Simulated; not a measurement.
# Meshes and cutoff for the phonons of TlB2 (built on the sites of a database entry of AgB2)

Wanted: convergence of the phonons of TlB2 (built on the sites of a database entry of AgB2) against cost.

Calculated with an electronic-structure code; DFT LDA, scalar-relativistic, plane waves, PAW.

The structure was built from a prototype and need not be the compound's stable phase.

## (1) The structure

It takes space group P6/mmm (No. 191, hexagonal). The conventional cell has a = 3.084 Å, b = 3.084 Å, c = 4.727 Å, α = 90.00°, β = 90.00°, γ = 120.00°. Tl has 12 B at 2.96 Å and 6 Tl at 3.08 Å nearest. B has 3 B at 1.78 Å and 6 Tl at 2.96 Å nearest. Farther neighbours are not listed.

As a file:

```cif
data_structure
_symmetry_space_group_name_H-M 'P6/mmm'
_symmetry_Int_Tables_number 191
_cell_length_a 3.0838
_cell_length_b 3.0838
_cell_length_c 4.7269
_cell_angle_alpha 90.000
_cell_angle_beta 90.000
_cell_angle_gamma 120.000
_cell_volume 38.93
loop_
_atom_site_label
_atom_site_type_symbol
_atom_site_symmetry_multiplicity
_atom_site_Wyckoff_symbol
_atom_site_fract_x
_atom_site_fract_y
_atom_site_fract_z
_atom_site_occupancy
Tl1 Tl 1 a 0.00000 0.00000 0.00000 1
B1 B 2 d 0.33333 0.66667 0.50000 1
```

## (2) Tight relaxation

Phonons need a cell at rest on their own settings, so the relaxation is repeated with tight tolerances on forces and stress on the k mesh and occupations of the first response run.

The input, input.yaml:

```yaml
crystal:
  lattice:
    - [3.0837849438, 0.0, 0.0]
    - [-1.5418924719, 2.6706361011, 0.0]
    - [0.0, 0.0, 4.7269020422]
  atoms:
    - { symbol: Tl, position: [0.0, 0.0, 0.0] }
    - { symbol: B, position: [0.3333333333, 0.6666666667, 0.5] }
    - { symbol: B, position: [0.6666666667, 0.3333333333, 0.5] }
kpoints:
  mp_grid: { grid: [15, 15, 8] }
hamiltonian:
  xc: lda
scf:
  occupations: { method: methfessel_paxton, width: 0.15 }
output:
  forces: true
  stress: true
  eigenvalues: true
relax:
  adjacent_minimum: "off"
  f_tol: 0.001
  max_steps: 60
  cell: { stress_tol: 0.01 }
```

On the command line:

```sh
$ dft run input.yaml --threads 8 --pin off --max-ram 14336MiB --backend cpu --events-out ev --progress --plain --runs-dir out
```

Numbers of over 12 decimals in the logs are rounded to 6 here.

Log:

```text
Engine: dft, aarch64-unknown-linux-gnu
Pseudopotentials: kind: paw
Pseudopotential: Tl, paw, valence charge 13, recommended cutoff 420 eV (normal), Tl.paw
Pseudopotential: B, paw, valence charge 3, recommended cutoff 420 eV (normal), B.paw
Functional definition: SPW92
  exchange = slater_x
  correlation = pw_c
Crystal: 3 atoms, lattice volume = 38.929 Å³
Basis set: ecut = 420 eV, 747 PW (Γ)
[...]
F+E_penalty+E_count = -11443.92665558 eV   max|allowed force component| = 2.776e-16 eV/Å   (the final SCF, on the basis selected at the relaxed cell)
  cell:  # Å, volume = 38.9140 Å³
    - [3.083621, 0, 0]
    - [-1.541810, 2.670494, 0]
    - [0, 0, 4.725556]
  atoms:
    - { symbol: Tl, position: [0, 0, 0.0] }
    - { symbol: B, position: [0.333333, 0.666667, 0.500000] }
    - { symbol: B, position: [0.666667, 0.333333, 0.500000] }
[key lines of the parts left out:]
SCF converged after 4 iterations
Free energy (F): -11443.926656 eV
Fermi energy:    10.890500 eV
P = ⅓ Tr σ = 0.0011 GPa (0.011 kbar)
```

Wall time 2.6 s (8 threads of Arm Neoverse V1, shared host); peak memory 0.41 GiB; 17 s of CPU time.

Little changed from the start: no atom moved by 0.005 Å and no cell edge by 0.1 %.

This step gave:

| Quantity | Value |
| --- | --- |
| pressure | 0.001052 GPa |
| volume per atom | 12.97 Å³ |
| gap on the k-mesh | 0 eV |

The forces vanish by symmetry and the pressure is 0.001 GPa, within the tolerances set. The cell now holds 12.97 Å³/atom.

## (3) Response at finite wavevector

Stability and thermal properties need the whole zone. Linear response on a 3×3×2 q mesh gives force constants as far as a supercell of that size would.

The input, input.yaml:

```yaml
crystal:
  lattice:
    - [3.0836209206, 0.0, 0.0]
    - [-1.5418104603, 2.6704940529, 0.0]
    - [0.0, 0.0, 4.7255557886]
  atoms:
    - { symbol: Tl, position: [0.0, 0.0, 0.0] }
    - { symbol: B, position: [0.3333333333, 0.6666666667, 0.5] }
    - { symbol: B, position: [0.6666666667, 0.3333333333, 0.5] }
kpoints:
  mp_grid: { grid: [15, 15, 8] }
hamiltonian:
  xc: lda
scf:
  occupations: { method: methfessel_paxton, width: 0.15 }
output:
  eigenvalues: true
phonons:
  method: dfpt
  qmesh: [3, 3, 2]
  temperatures: { t_max: 1000, t_step: 50 }
  qpath:
    path:
      - [[0.0, 0.0, 0.0], [0.5, 0.0, 0.0], [0.33333333, 0.33333333, 0.0], [0.0, 0.0, 0.0], [0.0, 0.0, 0.5], [0.5, 0.0, 0.5], [0.33333333, 0.33333333, 0.5], [0.0, 0.0, 0.5]]
      - [[0.5, 0.0, 0.5], [0.5, 0.0, 0.0]]
      - [[0.33333333, 0.33333333, 0.5], [0.33333333, 0.33333333, 0.0]]
    npoints: 10
```

Log:

```text
[...]
Crystal: 3 atoms, lattice volume = 38.914 Å³
Basis set: ecut = 420 eV, 747 PW (Γ), exchange–correlation on 48×48×64 points (8 copies of the dense FFT grid, shifted against one another)
Bands: 14, of which v1, the nominal top of the filled ones, is band 10 counted from 1 (9 counted from 0)
Symmetry: 24 space group operations
k-points: 135 of 1800
[...]
SCF iter   1: F=—  HF=-11443.936031 eV  |F-HF|=—  |Δ(HF+E_count)|=         —  Δρ=6.49e-3  dr2=3.31e-2  ethr=1.77e-3  ⟨swp⟩=5.3  Hψ=9883  notcnv=0
[...]
SCF iter   8: F=-11443.926656 eV  HF=-11443.926656 eV  |F-HF|=7.28e-12  |Δ(HF+E_count)|=  7.28e-12  S|Δr|=    0.00e0  Δρ=3.72e-8  dr2=3.35e-13  ethr=1.00e-12  ⟨swp⟩=6.1  Hψ=8102  notcnv=0
the search or the solves at the SCF's close seem to have found levels that the self-consistency loop had missed (the run counts 3). By its estimate they hold under 1e-12 electrons; where the run keeps them, the occupations were computed again with them
SCF 1 converged in 8 iterations: F = -11443.926656 eV  dr2 = 3.35e-13
[...]
phonons: the bands overlap, so this run is a metal and interpolates without the dipole-dipole term. If the crystal is really an insulator or semiconductor, its LO-TO splitting is missing
NSCF: frozen V_eff on 135 k-points
[...]
DFPT response loops at q = (0, 0, 0) (fractional): preconditioner auto → Kerker (q_TF=auto, 2.421 Å⁻¹) (partly filled bands, converged f_vac=0.000); β = 1.00, the filter's whole step (`scf.mixing.beta` (0.50) is not read by the response loops under this deck's `scf.mixing.preconditioner`; to damp them name `kerker` or `kerker_dos`, under which they read `scf.mixing.beta`, and type it under 1.00, their step now; both keys bind the ground state too); Broyden in place of MSR1
[...]
SCF converged after 8 iterations
[...]
Free energy (F): -11443.926656 eV
[...]
Internal energy: -11443.925273 eV  (E = F + TS)
E sigma→0 (E₀):  -11443.926310 eV
Entropy (-TS):   -0.001383 eV (-0.461 meV/atom)
Fermi energy:    10.890500 eV
[...]
--- Band table (eV; the first three rows and the last of 135) ---
  k-point 0: bands = [... 6 lower, 5.2533, 5.8716, 11.9543, 11.9543, 18.1361, 18.1361, 19.6222, 20.2790]
  k-point 1: bands = [... 6 lower, 3.9774, 7.3117, 11.9456, 11.9456, 18.2252, 18.2252, 19.5618, 19.8901]
  k-point 2: bands = [... 6 lower, 2.6223, 9.1484, 11.9248, 11.9248, 18.1353, 18.4613, 18.4613, 19.4459]
  k-point 134: bands = [... 6 lower, 5.4733, 6.1710, 7.6849, 9.5128, 9.5128, 17.1166, 17.1166, 18.9608]
--- Phonons (Γ-DFPT): 4 representative perturbations + reference (Σ response iterations 12) ---
  ASR residual: 2.443e-5 → 0.000e0 eV/Å²; symmetrization residual: 1.128e-6 eV/Å²
  ASR residual per site (eV/Å²): 1.61e-5 2.44e-5 2.44e-5
  Γ frequencies (cm⁻¹): -28.49 -28.49 0.00 0.00 0.00 172.37 221.67 221.67 543.51
--- Phonons (arbitrary-q DFPT): 6 irreducible q on the 3×3×2 mesh ---
  q = [0.0000, 0.0000, 0.0000] (star 1, of the zone-centre solve; hermiticity 3.52e-7, symmetrization 2.70e-12): -28.49 -28.49 -0.00 -0.00 0.00 172.37 221.67 221.67 543.51
  q = [0.0000, 0.0000, -0.5000] (star 1, 4 solved perturbations in 910 linear systems a pass and spin channel, the states on 320 of 1800 k-point pairs; hermiticity 1.62e-9, symmetrization 3.30e-10): -58.44 -58.44 12.06 12.06 64.52 116.63 149.99 149.99 570.94
  q = [0.0000, 0.3333, 0.0000] (star 6, 6 solved perturbations on 600 of 1800 k-point pairs; hermiticity 2.00e-7, symmetrization 3.27e-12): -6.44 47.01 115.77 218.32 276.86 409.44 442.84 569.15 571.72
[...]
sum rule: each row above includes the acoustic sum rule's correction from the zone centre's row sums; it moved no ω² by more than (0.78 cm⁻¹)²
  mesh force constants: q→R imaginary residual 0.00e0; ASR residual 2.443e-5 → 0.000e0 eV/Å²; symmetrization residual 1.066e-14 eV/Å²
  interpolated dispersion: 93 rows × 9 modes
  density of states and harmonic sums: on the 24×24×14 q-mesh, interpolated from the force constants of a 3×3×2 supercell (no non-analytic term)
  largest difference from the sums on the solved wave vectors: F 5.43e-2 eV, S 7.48e-5 and C_V 2.04e-5 eV/K
  zero-point energy: 0.162626 eV/cell   skipped modes (ω ≤ 0): 378, of them read as no rigid motion or as one in doubt: 375 (7.068e-1 modes/cell left out, lowest -109.21 cm⁻¹)   left out of the sums: 7.86e-2 of the cell's modes: C_V's classical limit lies that fraction below 3 k_B per atom; for a crystal, a wire or a layer, F and S can be off by more, and a phonons.interpolated_qmesh denser along its periods is the remedy for the sampling
```

Wall time 79 s (8 threads); peak memory 1.1 GiB.

This step gave:

| Item | Value |
| --- | --- |
| sum-rule residual before enforcement | 2.44e-5 eV/Å² |
| lowest frequency on the path | -111.1 cm⁻¹ |
| point group | 6/mmm |
| highest frequency on the path or at a solved wavevector | 747.5 cm⁻¹ |
| highest optical mode at the zone centre (no LO-TO term) | 543.5 cm⁻¹ |
| lowest optical zone-centre mode | -28.49 cm⁻¹ |
| lowest mode on the q mesh (acoustic modes at Γ apart) | -58.44 cm⁻¹ |

Frequencies (cm⁻¹) solved at each irreducible wavevector; negative means imaginary. Frequencies by wavevector, by row:

```csv
q in reciprocal lattice units,star,mode 1,mode 2,mode 3,mode 4,mode 5,mode 6,mode 7,mode 8,mode 9
0 0 0,1,-28.5,-28.5,0,0,0,172.4,221.7,221.7,543.5
0 0 -0.5,1,-58.4,-58.4,12.1,12.1,64.5,116.6,150,150,570.9
0 0.3333 0,6,-6.4,47,115.8,218.3,276.9,409.4,442.8,569.1,571.7
0 0.3333 -0.5,6,26.1,50.3,98.1,179.3,274.5,406.3,452.7,567.6,592.2
0.3333 0.3333 0,2,-20.1,106.2,106.2,312.1,312.1,504.1,605.1,605.1,727.6
0.3333 0.3333 -0.5,2,-28.1,105,105,230.1,230.1,505.4,609.8,609.8,747.5
```

Interpolated from a 3×3×2 q mesh. The phonon branches at the labelled points (cm⁻¹):

```csv
point,branch 1,branch 2,branch 3,branch 4,branch 5,branch 6,branch 7,branch 8,branch 9
Γ,-28,-28,0,0,0,172,222,222,544
halfway,-12,39,95,182,191,314,478,485,486
M,-10,53,133,282,364,367,497,650,652
halfway,-16,75,126,284,353,440,540,626,698
K,-20,106,106,312,312,504,605,605,728
halfway,-12,53,101,200,254,389,467,477,557
Γ,-28,-28,0,0,0,172,222,222,544
halfway,-46,-46,7,7,38,149,189,189,557
A,-58,-58,12,12,64,117,150,150,571
halfway,41,42,81,173,174,301,474,495,502
L,-20,59,108,182,366,385,500,651,677
halfway,-24,79,108,179,336,441,544,633,718
H,-28,105,105,230,230,505,610,610,748
halfway,36,54,87,174,246,386,476,477,568
A,-58,-58,12,12,64,117,150,150,571
jump to L,-20,59,108,182,366,385,500,651,677
halfway,-15,56,128,234,365,376,499,651,664
M,-10,53,133,282,364,367,497,650,652
jump to H,-28,105,105,230,230,505,610,610,748
halfway,-24,106,106,274,274,505,607,607,738
K,-20,106,106,312,312,504,605,605,728
```

The phonon branches as a text plot (rows in cm⁻¹):

```
    730 |           ***                      ****            ****
    694 |         **   *                  ***    *      *
    658 |       **                       ***            *****
    622 |      * ****** *               *   ***** *          ****
    587 |     *     * **          *     *     *  *
    551 |**  *     *   * *   ***** *** *     *  * ** ***
    515 |  **    **  *  *  **         *   *** ** *  *   **** ****
    479 |      **   * *  **           ** *   *     **       *
    443 |    **    *   **               *       * *
    408 |   * **  *       **            **  *    *  **
    372 |  * *  ***    * * *           * ***     * *    *****
    336 |  *   *   ** * *   *        *      *   * *  *
    300 | *   *   *****   * *         * *    *      * *        **
    265 |   *  ***     * *   *      *         *       *    ** *
    229 |*   **         *  * **        *      **   * *    *  *
    193 |  ***           ***   **  *   *******  *      ***
    157 |**               * *******  **          ******
    121 | * *************        ****    ********     ***********
     86 |   *     *** ** ***          ***   *** *****
     50 |*********      ******  ************      ***********
     14 |***               ***********  *         *   **
    -22 |***********************         *********      *********
    -57 |**                 **  **** *               * *
    -93 |                          **                 **
         Γ      M    K        Γ   A       L    H       A|L M|H  K
```

Symmetry leaves 6 wavevectors to solve. The lowest mode among them, the acoustic zeros apart, lies at q = (0, 0, -0.5) and is imaginary, 58.4i cm⁻¹, so the energy falls along it. Between them the interpolated path dips to 111i cm⁻¹.

## (4) Another q mesh, k-mesh 16×16×8, q mesh 2×2×1

The q mesh is changed to 2×2×1, to see how far the force constants must reach; the k mesh is 16×16×8, against 15×15×8 in the base run, so that the q mesh divides it.

input.yaml: that of step 3 with these lines changed.

```diff
@@ -10,3 +10,3 @@
 kpoints:
-  mp_grid: { grid: [15, 15, 8] }
+  mp_grid: { grid: [16, 16, 8] }
 hamiltonian:
@@ -19,3 +19,3 @@
   method: dfpt
-  qmesh: [3, 3, 2]
+  qmesh: [2, 2, 1]
   temperatures: { t_max: 1000, t_step: 50 }
```

Log:

```text
[...]
Crystal: 3 atoms, lattice volume = 38.914 Å³
Basis set: ecut = 420 eV, 747 PW (Γ), exchange–correlation on 48×48×64 points (8 copies of the dense FFT grid, shifted against one another)
Bands: 14, of which v1, the nominal top of the filled ones, is band 10 counted from 1 (9 counted from 0)
Symmetry: 24 space group operations
k-points: 150 of 2048
[...]
SCF iter   1: F=—  HF=-11443.949744 eV  |F-HF|=—  |Δ(HF+E_count)|=         —  Δρ=6.90e-3  dr2=4.23e-2  ethr=1.77e-3  ⟨swp⟩=5.3  Hψ=10895  notcnv=0
[...]
SCF iter   8: F=-11443.936912 eV  HF=-11443.936912 eV  |F-HF|=5.46e-12  |Δ(HF+E_count)|=  4.37e-11  S|Δr|=    0.00e0  Δρ=7.94e-8  dr2=5.51e-12  ethr=1.00e-12  ⟨swp⟩=4.6  Hψ=9898  notcnv=0
[...]
SCF 1 converged in 8 iterations: F = -11443.936912 eV  dr2 = 5.51e-12
[...]
SCF converged after 8 iterations
[...]
Free energy (F): -11443.936912 eV
[...]
Internal energy: -11443.936964 eV  (E = F + TS)
E sigma→0 (E₀):  -11443.936925 eV
Entropy (-TS):   0.000052 eV (0.017 meV/atom)
Fermi energy:    10.885259 eV
[...]
--- Band table (eV; the first three rows and the last of 150) ---
  k-point 0: bands = [... 6 lower, 5.2521, 5.8636, 11.9221, 11.9221, 18.1125, 18.1125, 19.6120, 20.2579]
  k-point 1: bands = [... 6 lower, 3.9739, 7.3060, 11.9135, 11.9135, 18.2011, 18.2011, 19.5517, 19.8862]
  k-point 2: bands = [... 6 lower, 2.6196, 9.1423, 11.8926, 11.8926, 18.1327, 18.4358, 18.4358, 19.4359]
  k-point 149: bands = [... 6 lower, 5.7164, 6.3484, 7.4594, 9.2567, 10.0996, 16.6668, 17.5833, 18.9041]
[...]
ASR residual: 4.912e-5 → 0.000e0 eV/Å²; symmetrization residual: 8.542e-7 eV/Å²
  ASR residual per site (eV/Å²): 4.91e-5 4.88e-5 4.88e-5
  Γ frequencies (cm⁻¹): -29.99 -29.99 0.00 0.00 0.00 160.44 301.47 301.47 531.48
--- Phonons (arbitrary-q DFPT): 2 irreducible q on the 2×2×1 mesh ---
[...]
interpolated dispersion: 93 rows × 9 modes
[...]
```

The job ended after 23 s (8 threads; peak memory 0.82 GiB).

Numbers from this step:

```
sum-rule residual before enforcement                          : 4.91e-5 eV/Å²
highest optical mode at the zone centre (no LO-TO term)       : 531.5 cm⁻¹
lowest optical zone-centre mode                               : -29.99 cm⁻¹
lowest mode on the q mesh (acoustic modes at Γ apart)         : -29.99 cm⁻¹
highest frequency at a solved wavevector (no LO-TO term at Γ) : 683.2 cm⁻¹
```

Frequencies (cm⁻¹) solved at each irreducible wavevector; negative means imaginary. Frequencies by wavevector, by row:

```csv
q in reciprocal lattice units,star,mode 1,mode 2,mode 3,mode 4,mode 5,mode 6,mode 7,mode 8,mode 9
0 0 0,1,-30,-30,0,0,0,160.4,301.5,301.5,531.5
0 -0.5 0,3,-12.4,55.8,131.1,273.5,339.4,369.9,536.6,651.9,683.2
```

## (5) Another k mesh, k-mesh 6×6×2, q mesh 2×2×2

The k mesh is changed to 6×6×2 on a small fixed q mesh, to find the coarsest that serves.

input.yaml: that of step 4 with these lines changed.

```diff
@@ -10,3 +10,3 @@
 kpoints:
-  mp_grid: { grid: [16, 16, 8] }
+  mp_grid: { grid: [6, 6, 2] }
 hamiltonian:
@@ -19,3 +19,3 @@
   method: dfpt
-  qmesh: [2, 2, 1]
+  qmesh: [2, 2, 2]
   temperatures: { t_max: 1000, t_step: 50 }
```

Log:

```text
[...]
Crystal: 3 atoms, lattice volume = 38.914 Å³
Basis set: ecut = 420 eV, 747 PW (Γ), exchange–correlation on 48×48×64 points (8 copies of the dense FFT grid, shifted against one another)
Bands: 14, of which v1, the nominal top of the filled ones, is band 10 counted from 1 (9 counted from 0)
Symmetry: 24 space group operations
k-points: 14 of 72
[...]
SCF iter   1: F=—  HF=-11444.174625 eV  |F-HF|=—  |Δ(HF+E_count)|=         —  Δρ=7.45e-3  dr2=5.05e-2  ethr=1.77e-3  ⟨swp⟩=5.1  Hψ=1005  notcnv=0
[...]
SCF iter   8: F=-11444.155219 eV  HF=-11444.155219 eV  |F-HF|=1.82e-12  |Δ(HF+E_count)|=  1.09e-11  S|Δr|=    0.00e0  Δρ=2.11e-8  dr2=8.43e-14  ethr=1.00e-12  ⟨swp⟩=6.4  Hψ=791  notcnv=0
SCF 1 converged in 8 iterations: F = -11444.155219 eV  dr2 = 8.43e-14
[...]
SCF converged after 8 iterations
[...]
Free energy (F): -11444.155219 eV
[...]
Internal energy: -11444.154429 eV  (E = F + TS)
E sigma→0 (E₀):  -11444.155022 eV
Entropy (-TS):   -0.000791 eV (-0.264 meV/atom)
Fermi energy:    10.536448 eV
[...]
--- Band table (eV; the first three rows and the last of 14) ---
  k-point 0: bands = [... 6 lower, 5.2392, 5.8471, 11.8308, 11.8308, 18.0488, 18.0488, 19.5808, 20.2047]
  k-point 1: bands = [... 6 lower, 0.8395, 11.7723, 11.7723, 12.1992, 14.8697, 18.7605, 18.7605, 19.2800]
  k-point 2: bands = [... 6 lower, 5.5837, 6.6336, 10.0378, 10.9548, 17.4603, 18.3726, 19.6913, 19.7683]
  k-point 13: bands = [... 6 lower, 5.3776, 6.0746, 7.7378, 9.5282, 9.5282, 17.1036, 17.1036, 18.9371]
[...]
ASR residual: 7.444e-6 → 0.000e0 eV/Å²; symmetrization residual: 1.249e-6 eV/Å²
  ASR residual per site (eV/Å²): 1.46e-6 7.44e-6 7.44e-6
  Γ frequencies (cm⁻¹): -60.71 -60.71 0.00 0.00 0.00 182.42 497.90 506.79 506.79
--- Phonons (arbitrary-q DFPT): 4 irreducible q on the 2×2×2 mesh ---
[...]
interpolated dispersion: 93 rows × 9 modes
[...]
```

Wall time 5.3 s (8 threads); peak memory 0.41 GiB.

The run finished; it serves as a test, and its numbers are not taken as the result.

## (6) Another k mesh, k-mesh 8×8×4, q mesh 2×2×2

The k mesh is changed to 8×8×4 on a small fixed q mesh, to find the coarsest that serves.

input.yaml: that of step 5 with these lines changed.

```diff
@@ -10,3 +10,3 @@
 kpoints:
-  mp_grid: { grid: [6, 6, 2] }
+  mp_grid: { grid: [8, 8, 4] }
 hamiltonian:
```

Log:

```text
[...]
Crystal: 3 atoms, lattice volume = 38.914 Å³
Basis set: ecut = 420 eV, 747 PW (Γ), exchange–correlation on 48×48×64 points (8 copies of the dense FFT grid, shifted against one another)
Bands: 14, of which v1, the nominal top of the filled ones, is band 10 counted from 1 (9 counted from 0)
Symmetry: 24 space group operations
k-points: 30 of 256
[...]
SCF iter   1: F=—  HF=-11443.950373 eV  |F-HF|=—  |Δ(HF+E_count)|=         —  Δρ=5.94e-3  dr2=2.16e-2  ethr=1.77e-3  ⟨swp⟩=5.2  Hψ=2197  notcnv=0
[...]
SCF iter   8: F=-11443.944019 eV  HF=-11443.944019 eV  |F-HF|=1.82e-12  |Δ(HF+E_count)|=  2.18e-11  S|Δr|=    0.00e0  Δρ=2.78e-8  dr2=2.28e-13  ethr=1.00e-12  ⟨swp⟩=5.8  Hψ=1763  notcnv=0
SCF 1 converged in 8 iterations: F = -11443.944019 eV  dr2 = 2.28e-13
[...]
SCF converged after 8 iterations
[...]
Free energy (F): -11443.944019 eV
[...]
Internal energy: -11443.941567 eV  (E = F + TS)
E sigma→0 (E₀):  -11443.943406 eV
Entropy (-TS):   -0.002452 eV (-0.817 meV/atom)
Fermi energy:    10.882000 eV
[...]
--- Band table (eV; the first three rows and the last of 30) ---
  k-point 0: bands = [... 6 lower, 5.2508, 5.8801, 11.9805, 11.9805, 18.1567, 18.1567, 19.6296, 20.2980]
  k-point 1: bands = [... 6 lower, 2.6235, 9.1528, 11.9510, 11.9510, 18.1358, 18.4836, 18.4836, 19.4534]
  k-point 2: bands = [... 6 lower, 0.7983, 11.9213, 11.9213, 12.2498, 14.8599, 18.8929, 18.8929, 19.3254]
  k-point 29: bands = [... 6 lower, 5.2312, 7.0628, 7.3269, 8.4738, 11.1511, 16.3115, 17.9345, 18.7630]
[...]
ASR residual: 8.837e-6 → 0.000e0 eV/Å²; symmetrization residual: 6.804e-7 eV/Å²
  ASR residual per site (eV/Å²): 6.37e-6 8.84e-6 8.84e-6
  Γ frequencies (cm⁻¹): -310.39 -310.39 -46.50 -46.50 0.00 0.00 0.00 170.90 537.82
--- Phonons (arbitrary-q DFPT): 4 irreducible q on the 2×2×2 mesh ---
[...]
interpolated dispersion: 93 rows × 9 modes
[...]
```

Run time: 9.5 s. Hardware: 8 threads; peak memory 0.46 GiB; 65 s of CPU time.

The run finished; it serves as a test, and its numbers are not taken as the result.

(Part 1 of 3 ends here.)

[Logs are printed without paths, hosts, clocks, repeated set-up lines and the standing remarks that a program may print on its own settings, such as how far it seeks lower states.]

[Hosts, paths, dates, database ids (printed as entryN), source tags and the programs' standing remarks are cut or masked in the printed files.]
